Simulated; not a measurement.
```cif
data_tept16
_symmetry_space_group_name_H-M 'P 1'
_symmetry_Int_Tables_number 1
_cell_length_a 5.5437
_cell_length_b 4.8010
_cell_length_c 26.0802
_cell_angle_alpha 90.000
_cell_angle_beta 90.000
_cell_angle_gamma 90.000
_cell_volume 694.14
loop_
_atom_site_label
_atom_site_type_symbol
_atom_site_fract_x
_atom_site_fract_y
_atom_site_fract_z
_atom_site_occupancy
Pt1 Pt 0.00000 0.00000 0.32592 1
Pt2 Pt 0.25000 0.50000 0.32592 1
Pt3 Pt 0.50000 0.00000 0.32592 1
Pt4 Pt 0.75000 0.50000 0.32592 1
Pt5 Pt 0.00000 0.66667 0.41270 1
Pt6 Pt 0.25000 0.16667 0.41270 1
Pt7 Pt 0.50000 0.66667 0.41270 1
Pt8 Pt 0.75000 0.16667 0.41270 1
Pt9 Pt 0.00007 0.33160 0.49962 1
Pt10 Pt 0.25000 0.82789 0.50033 1
Pt11 Pt 0.49993 0.33160 0.49962 1
Pt12 Pt 0.75000 0.83683 0.50098 1
Pt13 Pt 0.98918 0.98897 0.59005 1
Pt14 Pt 0.25000 0.50797 0.58831 1
Pt15 Pt 0.51082 0.98897 0.59005 1
Pt16 Pt 0.75000 0.49221 0.58791 1
Te17 Te 0.25000 0.17101 0.66484 1
_calc_subject 'Simulated STM of Pt(111)-c(4x2)-Te, fcc site'
_calc_method 'plane-wave DFT, PBE-D3(BJ), built-in PAW; Tersoff-Hamann images (and 1 further level or step)'
_calc_program 'unnamed code'
_calc_settings_of_one_run 'cutoff 420 eV, 12×12×1 k-mesh, Fermi-Dirac occupations, smearing width 0.05 eV, surface Pt(111)-c(4x2)-Te, fcc site, biases (-0.05, -0.4, -1.2, 0.05, 0.4, 1.2) V, heights (2.5, 4) Å'
_calc_cost '4 runs, 19 min in all on 8 threads of Arm Neoverse N1, shared host (the runs of this entry)'
_calc_notes 'The program’s warnings: xc potential rough in thin density. Windows of 0.1 eV or less hold few states of the mesh, so their images are sensitive to sampling. The in-plane cell was held at the value typed in, not relaxed. Spin-orbit coupling is left out, which matters for the bands of elements this heavy.'
_calc_work_function '4.21 eV'
_calc_filled_states_sample_bias_minus_0p05_v_setpoint_the_mean_density_at_2p5_a 'corrugation 1.2 Å, highest 0.8 Å off the nearest upper atom (Te)'
_calc_filled_states_sample_bias_minus_0p05_v_setpoint_the_mean_density_at_4_a 'corrugation 0.47 Å, highest 0.8 Å off the nearest upper atom (Te)'
_calc_filled_states_sample_bias_minus_0p4_v_setpoint_the_mean_density_at_4_a 'corrugation 0.73 Å, highest over Te'
_calc_filled_states_sample_bias_minus_1p2_v_setpoint_the_mean_density_at_4_a 'corrugation 0.83 Å, highest over Te'
_calc_empty_states_sample_bias_plus_0p05_v_setpoint_the_mean_density_at_4_a 'corrugation 0.70 Å, highest over Te'
_calc_empty_states_sample_bias_plus_0p4_v_setpoint_the_mean_density_at_4_a 'corrugation 0.70 Å, highest over Te'
_calc_empty_states_sample_bias_plus_1p2_v_setpoint_the_mean_density_at_4_a 'corrugation 0.91 Å, highest over Te'
```

[Logs are printed without paths, hosts, clocks, repeated set-up lines and the standing remarks that a program may print on its own settings, such as how far it seeks lower states.]

[Hosts, paths, dates, database ids (printed as entryN), source tags and the programs' standing remarks are cut or masked in the printed files.]
